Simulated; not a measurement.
# Calculated records

The 1T-SnS2 bilayer (AA) under a gate. The cell holds 6 atoms: 4 S and 2 Sn. Its edges and angles: a = 3.667 Å, b = 3.667 Å, c = 45.378 Å, α = 90.0°, β = 90.0°, γ = 120.0°. Regions: layer 1: 1T-SnS2, 3 atoms (2 S and 1 Sn); layer 2: 1T-SnS2, 3 atoms (2 S and 1 Sn). Vacuum lies along c. The calculation used plane-wave DFT, PBE-D3(BJ), built-in PAW (and 1 further level or step), with cutoff 420 eV, 36×36×1 k-mesh, Fermi-Dirac occupations, smearing width 0.05 eV, 2 layers, stack 1T-SnS2 bilayer (AA), gates one, above, added electrons 0, distance from the layer to a gate 4.5 Å in one of its runs. The gap with uncharged gates is 1.52 eV and the gate voltage at 6×10¹³ holes per cm² is -4.75 V. The gate voltage at 6×10¹³ electrons per cm² is +4.67 V and the total capacitance near 4×10¹³ holes per cm² are 2.36 µF/cm². It took 10 runs, 24 min in all on 4 threads of Arm Neoverse V1, shared host (the runs of this entry). Putting 6×10¹³ holes per cm² on the layer takes -4.75 V on the gate; how far the Fermi level moves against the bands is taken for single layers without spin and with an even electron count alone. Between the first holes and the first electrons the voltage runs over 1.91 V: the drop across the plates for that charge, plus the way of the Fermi level through the region of the 1.52 eV gap. The zero of the voltage lies where the smearing puts the uncharged Fermi level. The program's warnings: xc potential rough in thin density. Spin-orbit coupling is left out, which matters for the bands of elements this heavy.

[Hosts, paths, dates, database ids (printed as entryN), source tags and the programs' standing remarks are cut or masked in the printed files.]

[Maps of the electrostatic potential energy from the program leave out the sawtooth potential of an applied field or a dipole correction, so their vacuum need not be flat; planar profiles and work functions include it.]
